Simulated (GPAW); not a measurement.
**MgI2 (2H monolayer): sheet polarisability**

Aim: the sheet polarisability of MgI2 (2H monolayer), with and without local fields.

Method: LDA and many-body steps on it, plane waves, in GPAW 26.7.0.

### 1. The starting structure

The cell holds 3 atoms: 1 Mg and 2 I. Its edges and angles: a = 3.981 Å, b = 3.981 Å, c = 14.600 Å, α = 90.0°, β = 90.0°, γ = 120.0°. Vacuum lies along c.

As a file:

```xyz
3
Lattice="3.9807 0.0000 0.0000 -1.9903 3.4474 0.0000 0.0000 0.0000 14.6000" Properties=species:S:1:pos:R:3
Mg    0.0000    2.2982    7.3000
I     1.9903    1.1491    9.1214
I     1.9903    1.1491    5.4786
```

The structure was relaxed with LDA. The runs that relaxed it are not among those shown. Spin-orbit coupling is left out unless a step names it.

### 2. Empty states on the mesh, 18×18×1 mesh, 266 bands

This step: GPAW 26.7.0; DFT, LDA, plane waves, PAW.

The sums over transitions need many empty states on a uniform mesh; this step solves for them.

Input file run.py:

```python
import json
import numpy as np
from gpaw.mpi import world
from gpaw import GPAW

calc = GPAW('gs.gpw').fixed_density(kpts={'size': (18, 18, 1), 'gamma': True},
    nbands=310,
    convergence={'bands': 266},
    txt='nscf.txt')
calc.write('full.gpw', mode='all')
res = {}
kpts = calc.get_ibz_k_points()
res['kpts'] = kpts
res['eigenvalues'] = [calc.get_eigenvalues(kpt=k) for k in range(len(kpts))]
res['n_electrons'] = calc.get_number_of_electrons()

if world.rank == 0:
    with open('result.json', 'w') as f:
        json.dump(res, f, default=lambda x: x.tolist())
```

Started as:

```
mpirun -n 4 gpaw python run.py
```

Numbers of over 12 decimals in the logs are rounded to 6 here.

Output:

```text
Diagonalizing LCAO Hamiltonian
Converting LCAO to pw mode
convergence criteria:
- Maximum integral of absolute [eigenst]ate change: 4e-08 eV^2 / valence electron
maximum number of iterations: 100

SCF iterations
|iter     |     time |      energy | eigst |  dens |
|iter:   1|  |             | +4.51 |       |
|iter:   2|  |             | +3.33 |       |
|iter:   3|  |             | +2.23 |       |
[...]
|iter:  15|  |             | -6.85 |       |
|iter:  16|  |             | -7.19 |       |
|iter:  17|  |             | -7.50c|       |
SCF steps: 17
  __  _  _
 | _ |_)|_||  |
 |__||  | ||/\| - 26.7.0

Input parameters:
  mode=PW(ecut=450.000000),
  convergence={'bands': 266},
  gpts=array([20, 20, 72]),
  kpts=MonkhorstPack(size=(18, 18, 1), gamma=True),
  maxiter=100,
  nbands=310,
  occupations=Occupations(name='fermi-dirac', width=0.001, fixmagmom=False),
  parallel={},
  xc=XC(name='LDA')
# Writing to full.gpw (mode='all')
  [... matrices ...]

timing:  # [seconds]
  Total: 0.240  # ━━━━━━━━━━━━━━━━━━━━━━━━━━━━━━━━━━━━━━━━━━━━━━━━━━━━━━━━━━━
```

Elapsed: 8.7 min, on 4 MPI ranks of Arm Neoverse V1, shared host; peak memory 1.8 GiB.

Numbers from this step:

| Property | Result |
| --- | --- |
| gap | 2.781 eV |
| k of the valence top | 0, 0, 0 |
| k of the conduction bottom | 0.5, 0.5, 0 |
| least direct gap | 3.040 eV |
| k points computed | 37 |
| lowest point of the top converged band, above the valence top | 66.5721 eV |

On this mesh the gap is 2.781 eV.

### 3. RPA response

The response function is computed on a frequency grid, with local fields up to the given cutoff.

This step: linear response, RPA, on LDA, plane waves, PAW.

Input file run.py:

```python
import json
import numpy as np
from gpaw.mpi import world
from gpaw.response.df import DielectricFunction

df = DielectricFunction('full.gpw',
    ecut=50,
    nbands=266,
    eta=0.2,
    frequencies={'type': 'nonlinear', 'domega0': 0.05, 'omega2': 10.0},
    intraband=False,
    truncation='2D',
    txt='df.txt')
res = {'optical': {}, 'eels': []}
for d in 'x':
    y0, y = df.get_polarizability(direction=d, xc='RPA', filename=None)
    res['optical'][d] = [y0.real, y0.imag, y.real, y.imag]
res['w'] = df.get_frequencies()
for q_c in [[0.0555555556, 0, 0], [0.2222222222, 0, 0], [0.5, 0, 0], [0.7777777778, 0, 0], [1.2222222222, 0, 0]]:
    res['eels'].append(df.get_eels_spectrum(q_c=q_c, xc='RPA', filename=None))

if world.rank == 0:
    with open('result.json', 'w') as f:
        json.dump(res, f, default=lambda x: x.tolist())
```

Started as:

```
mpirun -n 4 gpaw python run.py
```

Output:

```text
Using integrator: PointIntegrator
NonLinearFrequencyDescriptor(from 0.000 to 145.184 eV, 415 points)
Nonperiodic BCs:  [False False  True]
Using integrator: PointIntegrator
NonLinearFrequencyDescriptor(from 0.000 to 145.184 eV, 415 points)
Nonperiodic BCs:  [False False  True]

Calculating chi0 body with:
    Ground state adapter containing:
    Number of spins: 1
    Number of kpoints: 324
    Number of irreducible kpoints: 37
    Number of completely occupied states: 12
    Number of partially occupied states: 12
    Occupied states memory: 5.2734375 M / cpu

    Linear response parametrization:
    q_c: [0.0, 0.0, 0.0]
    Number of frequency points: 415
    Planewave cutoff: 50.0
    Number of bands: 266
    Number of planewaves: 161
    Broadening (eta): 0.2
    comm.size: 4
    kncomm.size: 4
    blockcomm.size: 1

    Memory estimate of potentially large arrays:
        chi0_wGG: 164.142075 M / cpu
Integrating chi0 body.

Symmetries of q_c:
    Direct symmetries (Uq -> q): 12
    Indirect symmetries (TUq -> q): 12
In total 24 allowed symmetries.

  [... matrices ...]
37 groups of equivalent kpoints. 88.580247% reduction.

Integral kind: spectral function

Calculating chi0 optical extensions with:
    Ground state adapter containing:
    Number of spins: 1
    Number of kpoints: 324
    Number of irreducible kpoints: 37
    Number of completely occupied states: 12
    Number of partially occupied states: 12
    Occupied states memory: 5.2734375 M / cpu

    Linear response parametrization:
    Number of frequency points: 415
    Planewave cutoff: 50.0
    Number of bands: 266
    Number of planewaves: 161
    Broadening (eta): 0.2
Integrating chi0 head and wings.

Symmetries of q_c:
    Direct symmetries (Uq -> q): 12
    Indirect symmetries (TUq -> q): 12
In total 24 allowed symmetries.

  [... matrices ...]
37 groups of equivalent kpoints. 88.580247% reduction.

Integral kind: spectral function wings

Calculating chi0 body with:
    Ground state adapter containing:
    Number of spins: 1
    Number of kpoints: 324
    Number of irreducible kpoints: 37
    Number of completely occupied states: 12
    Number of partially occupied states: 12
    Occupied states memory: 5.2734375 M / cpu

    Linear response parametrization:
    q_c: [0.0555555556, 0.0, 0.0]
    Number of frequency points: 415
    Planewave cutoff: 50.0
    Number of bands: 266
    Number of planewaves: 166
    Broadening (eta): 0.2
    comm.size: 4
    kncomm.size: 4
    blockcomm.size: 1

    Memory estimate of potentially large arrays:
        chi0_wGG: 174.495544 M / cpu
Integrating chi0 body.

Symmetries of q_c:
    Direct symmetries (Uq -> q): 4
    Indirect symmetries (TUq -> q): 0
In total 4 allowed symmetries.

  [... matrices ...]
171 groups of equivalent kpoints. 47.222222% reduction.

Integral kind: spectral function

[... 4 further calls ...]
```

Elapsed: 4.4 min, on 4 MPI ranks; peak memory 3 GiB; 18 min of CPU time.

This step gave:

```
static polarisability of the sheet (Å) : 1.934
the same without local fields          : 2.414
```

The static value is 1.93.

RPA, broadening 0.2 eV. Table of Im polarisability of the sheet by photon energy; read off at these points:

| photon energy (eV) | xx, no local fields (Å) | xx, local fields (Å) |
| --- | --- | --- |
| 0.0 | 0 | 0 |
| 2.0 | 0.0717 | 0.0558 |
| 4.0 | 1.27 | 1.08 |
| 6.0 | 5.77 | 3.63 |
| 6.4 | 6.12 | 4.37 |
| 8.0 | 2.48 | 2.21 |
| 10.0 | 1.42 | 1.37 |
| 12.0 | 0.639 | 0.863 |
| 14.0 | 0.362 | 0.483 |
| 16.0 | 0.266 | 0.284 |
| 18.0 | 0.173 | 0.193 |
| 20.0 | 0.144 | 0.186 |
| 22.0 | 0.0905 | 0.148 |
| 24.0 | 0.0733 | 0.131 |
| 26.0 | 0.0514 | 0.105 |
| 28.0 | 0.0378 | 0.102 |
| 30.0 | 0.0281 | 0.0858 |
| 32.0 | 0.0182 | 0.0509 |
| 34.0 | 0.0164 | 0.0411 |
| 36.0 | 0.0126 | 0.0319 |
| 38.0 | 0.0107 | 0.0240 |

### 4. RPA response, local-field cutoff (18×18×1 mesh, 266 bands, screening to 5 eV, broadening 0.2 eV)

Changes to run.py since step 3:

```diff
@@ -6,3 +6,3 @@
 df = DielectricFunction('full.gpw',
-    ecut=50,
+    ecut=5,
     nbands=266,
@@ -18,3 +18,3 @@
 res['w'] = df.get_frequencies()
-for q_c in [[0.0555555556, 0, 0], [0.2222222222, 0, 0], [0.5, 0, 0], [0.7777777778, 0, 0], [1.2222222222, 0, 0]]:
+for q_c in [[0.5, 0, 0]]:
     res['eels'].append(df.get_eels_spectrum(q_c=q_c, xc='RPA', filename=None))
```

Started as:

```
mpirun -n 4 gpaw python run.py
```

Output:

```text
Using integrator: PointIntegrator
NonLinearFrequencyDescriptor(from 0.000 to 145.184 eV, 415 points)
Nonperiodic BCs:  [False False  True]
Using integrator: PointIntegrator
NonLinearFrequencyDescriptor(from 0.000 to 145.184 eV, 415 points)
Nonperiodic BCs:  [False False  True]

Calculating chi0 body with:
    Ground state adapter containing:
    Number of spins: 1
    Number of kpoints: 324
    Number of irreducible kpoints: 37
    Number of completely occupied states: 12
    Number of partially occupied states: 12
    Occupied states memory: 5.2734375 M / cpu

    Linear response parametrization:
    q_c: [0.0, 0.0, 0.0]
    Number of frequency points: 415
    Planewave cutoff: 5.0
    Number of bands: 266
    Number of planewaves: 5
    Broadening (eta): 0.2
    comm.size: 4
    kncomm.size: 4
    blockcomm.size: 1

    Memory estimate of potentially large arrays:
        chi0_wGG: 0.158310 M / cpu
Integrating chi0 body.

Symmetries of q_c:
    Direct symmetries (Uq -> q): 12
    Indirect symmetries (TUq -> q): 12
In total 24 allowed symmetries.

  [... matrices ...]
37 groups of equivalent kpoints. 88.580247% reduction.

Integral kind: spectral function

Calculating chi0 optical extensions with:
    Ground state adapter containing:
    Number of spins: 1
    Number of kpoints: 324
    Number of irreducible kpoints: 37
    Number of completely occupied states: 12
    Number of partially occupied states: 12
    Occupied states memory: 5.2734375 M / cpu

    Linear response parametrization:
    Number of frequency points: 415
    Planewave cutoff: 5.0
    Number of bands: 266
    Number of planewaves: 5
    Broadening (eta): 0.2
Integrating chi0 head and wings.

Symmetries of q_c:
    Direct symmetries (Uq -> q): 12
    Indirect symmetries (TUq -> q): 12
In total 24 allowed symmetries.

  [... matrices ...]
37 groups of equivalent kpoints. 88.580247% reduction.

Integral kind: spectral function wings

Calculating chi0 body with:
    Ground state adapter containing:
    Number of spins: 1
    Number of kpoints: 324
    Number of irreducible kpoints: 37
    Number of completely occupied states: 12
    Number of partially occupied states: 12
    Occupied states memory: 5.2734375 M / cpu

    Linear response parametrization:
    q_c: [0.5, 0.0, 0.0]
    Number of frequency points: 415
    Planewave cutoff: 5.0
    Number of bands: 266
    Number of planewaves: 6
    Broadening (eta): 0.2
    comm.size: 4
    kncomm.size: 4
    blockcomm.size: 1

    Memory estimate of potentially large arrays:
        chi0_wGG: 0.227966 M / cpu
Integrating chi0 body.

Symmetries of q_c:
    Direct symmetries (Uq -> q): 4
    Indirect symmetries (TUq -> q): 4
In total 8 allowed symmetries.

  [... matrices ...]
91 groups of equivalent kpoints. 71.913580% reduction.

Integral kind: spectral function
```

It took 50 s on 4 MPI ranks; peak memory 1.5 GiB.

This step gave:

| Item | Value |
| --- | --- |
| static polarisability of the sheet (Å) | 2.414 |
| the same without local fields | 2.414 |

The static value is 2.41.

RPA, broadening 0.2 eV. Table of Im polarisability of the sheet by photon energy; read off at these points:

| photon energy (eV) | xx, no local fields (Å) | xx, local fields (Å) |
| --- | --- | --- |
| 0.0 | 0 | 0 |
| 2.0 | 0.0717 | 0.0717 |
| 4.0 | 1.27 | 1.27 |
| 6.0 | 5.77 | 5.77 |
| 6.4 | 6.12 | 6.12 |
| 8.0 | 2.48 | 2.48 |
| 10.0 | 1.42 | 1.42 |
| 12.0 | 0.639 | 0.639 |
| 14.0 | 0.362 | 0.362 |
| 16.0 | 0.266 | 0.266 |
| 18.0 | 0.173 | 0.173 |
| 20.0 | 0.144 | 0.144 |
| 22.0 | 0.0905 | 0.0905 |
| 24.0 | 0.0733 | 0.0733 |
| 26.0 | 0.0514 | 0.0514 |
| 28.0 | 0.0378 | 0.0378 |
| 30.0 | 0.0281 | 0.0281 |
| 32.0 | 0.0182 | 0.0182 |
| 34.0 | 0.0164 | 0.0164 |
| 36.0 | 0.0126 | 0.0126 |
| 38.0 | 0.0107 | 0.0107 |

### 5. RPA response, fewer bands (18×18×1 mesh, 17 bands, screening to 50 eV, broadening 0.2 eV)

Changes to run.py since step 4:

```diff
@@ -6,4 +6,4 @@
 df = DielectricFunction('full.gpw',
-    ecut=5,
-    nbands=266,
+    ecut=50,
+    nbands=17,
     eta=0.2,
@@ -18,3 +18,3 @@
 res['w'] = df.get_frequencies()
-for q_c in [[0.5, 0, 0]]:
+for q_c in []:
     res['eels'].append(df.get_eels_spectrum(q_c=q_c, xc='RPA', filename=None))
```

Started as:

```
mpirun -n 4 gpaw python run.py
```

Output:

```text
Using integrator: PointIntegrator
NonLinearFrequencyDescriptor(from 0.000 to 83.949 eV, 376 points)
Nonperiodic BCs:  [False False  True]
Using integrator: PointIntegrator
NonLinearFrequencyDescriptor(from 0.000 to 83.949 eV, 376 points)
Nonperiodic BCs:  [False False  True]

Calculating chi0 body with:
    Ground state adapter containing:
    Number of spins: 1
    Number of kpoints: 324
    Number of irreducible kpoints: 37
    Number of completely occupied states: 12
    Number of partially occupied states: 12
    Occupied states memory: 5.2734375 M / cpu

    Linear response parametrization:
    q_c: [0.0, 0.0, 0.0]
    Number of frequency points: 376
    Planewave cutoff: 50.0
    Number of bands: 17
    Number of planewaves: 161
    Broadening (eta): 0.2
    comm.size: 4
    kncomm.size: 4
    blockcomm.size: 1

    Memory estimate of potentially large arrays:
        chi0_wGG: 148.716675 M / cpu
Integrating chi0 body.

Symmetries of q_c:
    Direct symmetries (Uq -> q): 12
    Indirect symmetries (TUq -> q): 12
In total 24 allowed symmetries.

  [... matrices ...]
37 groups of equivalent kpoints. 88.580247% reduction.

Integral kind: spectral function

Calculating chi0 optical extensions with:
    Ground state adapter containing:
    Number of spins: 1
    Number of kpoints: 324
    Number of irreducible kpoints: 37
    Number of completely occupied states: 12
    Number of partially occupied states: 12
    Occupied states memory: 5.2734375 M / cpu

    Linear response parametrization:
    Number of frequency points: 376
    Planewave cutoff: 50.0
    Number of bands: 17
    Number of planewaves: 161
    Broadening (eta): 0.2
Integrating chi0 head and wings.

Symmetries of q_c:
    Direct symmetries (Uq -> q): 12
    Indirect symmetries (TUq -> q): 12
In total 24 allowed symmetries.

  [... matrices ...]
37 groups of equivalent kpoints. 88.580247% reduction.

Integral kind: spectral function wings
```

Elapsed: 7 s, on 4 MPI ranks; peak memory 2.1 GiB.

Numbers from this step:

```yaml
static_polarisability_of_the_sheet_a: 1.656
the_same_without_local_fields: 1.887
```

### 6. RPA response, scissors (18×18×1 mesh, 266 bands, screening to 50 eV, broadening 0.2 eV)

Changes to run.py since step 5:

```diff
@@ -7,3 +7,3 @@
     ecut=50,
-    nbands=17,
+    nbands=266,
     eta=0.2,
@@ -12,2 +12,3 @@
     truncation='2D',
+    eshift=1.0,
     txt='df.txt')
```

Started as:

```
mpirun -n 4 gpaw python run.py
```

Output:

```text
Using integrator: PointIntegrator
NonLinearFrequencyDescriptor(from 0.000 to 145.184 eV, 415 points)
Nonperiodic BCs:  [False False  True]
Using integrator: PointIntegrator
NonLinearFrequencyDescriptor(from 0.000 to 145.184 eV, 415 points)
Nonperiodic BCs:  [False False  True]

Calculating chi0 body with:
    Ground state adapter containing:
    Number of spins: 1
    Number of kpoints: 324
    Number of irreducible kpoints: 37
    Number of completely occupied states: 12
    Number of partially occupied states: 12
    Occupied states memory: 5.2734375 M / cpu

[...]
Number of spins: 1
    Number of kpoints: 324
    Number of irreducible kpoints: 37
    Number of completely occupied states: 12
    Number of partially occupied states: 12
    Occupied states memory: 5.2734375 M / cpu

    Linear response parametrization:
    Number of frequency points: 415
    Planewave cutoff: 50.0
    Number of bands: 266
    Number of planewaves: 161
    Broadening (eta): 0.2
Integrating chi0 head and wings.

Symmetries of q_c:
    Direct symmetries (Uq -> q): 12
    Indirect symmetries (TUq -> q): 12
In total 24 allowed symmetries.

  [... matrices ...]
37 groups of equivalent kpoints. 88.580247% reduction.

Integral kind: spectral function wings
```

Elapsed: 31 s, on 4 MPI ranks; peak memory 2.8 GiB; 2.1 min of CPU time.

This step gave:

```
static polarisability of the sheet (Å) : 1.695
the same without local fields          : 2.089
```

The static value is 1.69.

RPA, broadening 0.2 eV. The Im polarisability of the sheet by photon energy; read off at these points:

| photon energy (eV) | xx, no local fields (Å) | xx, local fields (Å) |
| --- | --- | --- |
| 0.0 | 0 | 0 |
| 1.0 | 0.0166 | 0.0129 |
| 2.0 | 0.0388 | 0.0301 |
| 3.0 | 0.0793 | 0.0620 |
| 4.0 | 0.212 | 0.172 |
| 5.0 | 1.28 | 1.09 |
| 6.0 | 3.84 | 2.93 |
| 7.0 | 5.75 | 3.64 |
| 7.4 | 6.10 | 4.38 |
| 8.0 | 4.64 | 3.30 |
| 9.0 | 2.49 | 2.24 |
| 10.0 | 2.04 | 1.60 |
| 11.0 | 1.42 | 1.39 |
| 12.0 | 1.03 | 1.03 |
| 13.0 | 0.636 | 0.881 |
| 14.0 | 0.549 | 0.690 |
| 15.0 | 0.362 | 0.495 |
| 16.0 | 0.280 | 0.334 |
| 17.0 | 0.267 | 0.291 |
| 18.0 | 0.196 | 0.260 |
| 19.0 | 0.174 | 0.198 |
| 20.0 | 0.185 | 0.197 |
| 21.0 | 0.145 | 0.191 |
| 22.0 | 0.127 | 0.193 |
| 23.0 | 0.0910 | 0.152 |
| 24.0 | 0.0856 | 0.142 |
| 25.0 | 0.0735 | 0.135 |
| 26.0 | 0.0582 | 0.121 |
| 27.0 | 0.0519 | 0.108 |
| 28.0 | 0.0459 | 0.110 |
| 29.0 | 0.0379 | 0.106 |
| 30.0 | 0.0348 | 0.0930 |
| 31.0 | 0.0282 | 0.0887 |
| 32.0 | 0.0208 | 0.0683 |
| 33.0 | 0.0184 | 0.0529 |
| 34.0 | 0.0167 | 0.0442 |
| 35.0 | 0.0165 | 0.0426 |
| 36.0 | 0.0154 | 0.0411 |
| 37.0 | 0.0127 | 0.0330 |
| 38.0 | 0.0120 | 0.0292 |
| 39.0 | 0.0108 | 0.0247 |

### 7. RPA response, q off the mesh (18×18×1 mesh, 266 bands, screening to 30 eV, broadening 0.2 eV)

Changes to run.py since step 6:

```diff
@@ -6,3 +6,3 @@
 df = DielectricFunction('full.gpw',
-    ecut=50,
+    ecut=30,
     nbands=266,
@@ -12,3 +12,2 @@
     truncation='2D',
-    eshift=1.0,
     txt='df.txt')
@@ -19,3 +18,3 @@
 res['w'] = df.get_frequencies()
-for q_c in []:
+for q_c in [[0.137, 0, 0]]:
     res['eels'].append(df.get_eels_spectrum(q_c=q_c, xc='RPA', filename=None))
```

Started as:

```
mpirun -n 4 gpaw python run.py
```

Output:

```text
Using integrator: PointIntegrator
NonLinearFrequencyDescriptor(from 0.000 to 145.184 eV, 415 points)
Nonperiodic BCs:  [False False  True]
Using integrator: PointIntegrator
NonLinearFrequencyDescriptor(from 0.000 to 145.184 eV, 415 points)
Nonperiodic BCs:  [False False  True]

Calculating chi0 body with:
    Ground state adapter containing:
    Number of spins: 1
    Number of kpoints: 324
    Number of irreducible kpoints: 37
    Number of completely occupied states: 12
    Number of partially occupied states: 12
    Occupied states memory: 5.2734375 M / cpu

[...]
Number of frequency points: 415
    Planewave cutoff: 30.0
    Number of bands: 266
    Number of planewaves: 73
    Broadening (eta): 0.2
    comm.size: 4
    kncomm.size: 4
    blockcomm.size: 1

    Memory estimate of potentially large arrays:
        chi0_wGG: 33.745346 M / cpu
Integrating chi0 body.

Symmetries of q_c:
    Direct symmetries (Uq -> q): 4
    Indirect symmetries (TUq -> q): 0
In total 4 allowed symmetries.

  [... matrices ...]
171 groups of equivalent kpoints. 47.222222% reduction.

Integral kind: spectral function

--- the script ended with ---
ValueError: Requested k-point is not on the grid. Please check that your q-points of interest are commensurate with the k-point grid.
```

Wall time 37 s (4 MPI ranks); peak memory 1.7 GiB.

The run stopped with an error after 37 s.

The program's words: ValueError: Requested k-point is not on the grid. Please check that your q-points of interest are commensurate with the k-point grid.

The fault put into this input: q off the mesh.

### 8. The runs together

Times are wall times on 4 MPI ranks of Arm Neoverse V1, shared host, good to a factor of about two.

The polarisability of a sheet is α = (ε − 1) L / 4π, with L the height of the cell, and does not depend on L.

| run | static polarisability (Å) | without local fields | time |
| --- | --- | --- | --- |
| RPA response | 1.93 | 2.41 | 4.4 min |
| RPA response, local-field cutoff (18×18×1 mesh, 266 bands, screening to 5 eV, broadening 0.2 eV) | 2.41 | 2.41 | 50 s |
| RPA response, fewer bands (18×18×1 mesh, 17 bands, screening to 50 eV, broadening 0.2 eV) | 1.66 | 1.89 | 7 s |
| RPA response, scissors (18×18×1 mesh, 266 bands, screening to 50 eV, broadening 0.2 eV) | 1.69 | 2.09 | 31 s |

### 9. Results

| Quantity | Value |
| --- | --- |
| RPA response | static polarisability (Å) 1.93 |
| RPA response, local-field cutoff (18×18×1 mesh, 266 bands, screening to 5 eV, broadening 0.2 eV) | static polarisability (Å) 2.41 |
| RPA response, fewer bands (18×18×1 mesh, 17 bands, screening to 50 eV, broadening 0.2 eV) | static polarisability (Å) 1.66 |
| RPA response, scissors (18×18×1 mesh, 266 bands, screening to 50 eV, broadening 0.2 eV) | static polarisability (Å) 1.69 |

What this shows: In the optical limit the electronic static polarisability (Å) is 1.93, against 2.41 without local fields. RPA response, local-field cutoff (18×18×1 mesh, 266 bands, screening to 5 eV, broadening 0.2 eV): static polarisability (Å) = 2.41. RPA response, fewer bands (18×18×1 mesh, 17 bands, screening to 50 eV, broadening 0.2 eV): static polarisability (Å) = 1.66. RPA response, scissors (18×18×1 mesh, 266 bands, screening to 50 eV, broadening 0.2 eV): static polarisability (Å) = 1.69. ε(0) converges slowly with a Γ-centred mesh, and this one is not shown settled. Unless a shift is named, the levels are those of the density functional, and only a kernel with a long-range part can bind an exciton.

[Paths, hosts, dates, memory and timing lines, banners, echoed tables and standing remarks are left out of the program output.]

[Logs are printed without paths, hosts, clocks, repeated set-up lines and the standing remarks that a program may print on its own settings, such as how far it seeks lower states.]

[Runs of the session that timed out or met a known fault of the program may be left out.]

[Hosts, paths, dates, database ids (printed as entryN), source tags and the programs' standing remarks are cut or masked in the printed files.]
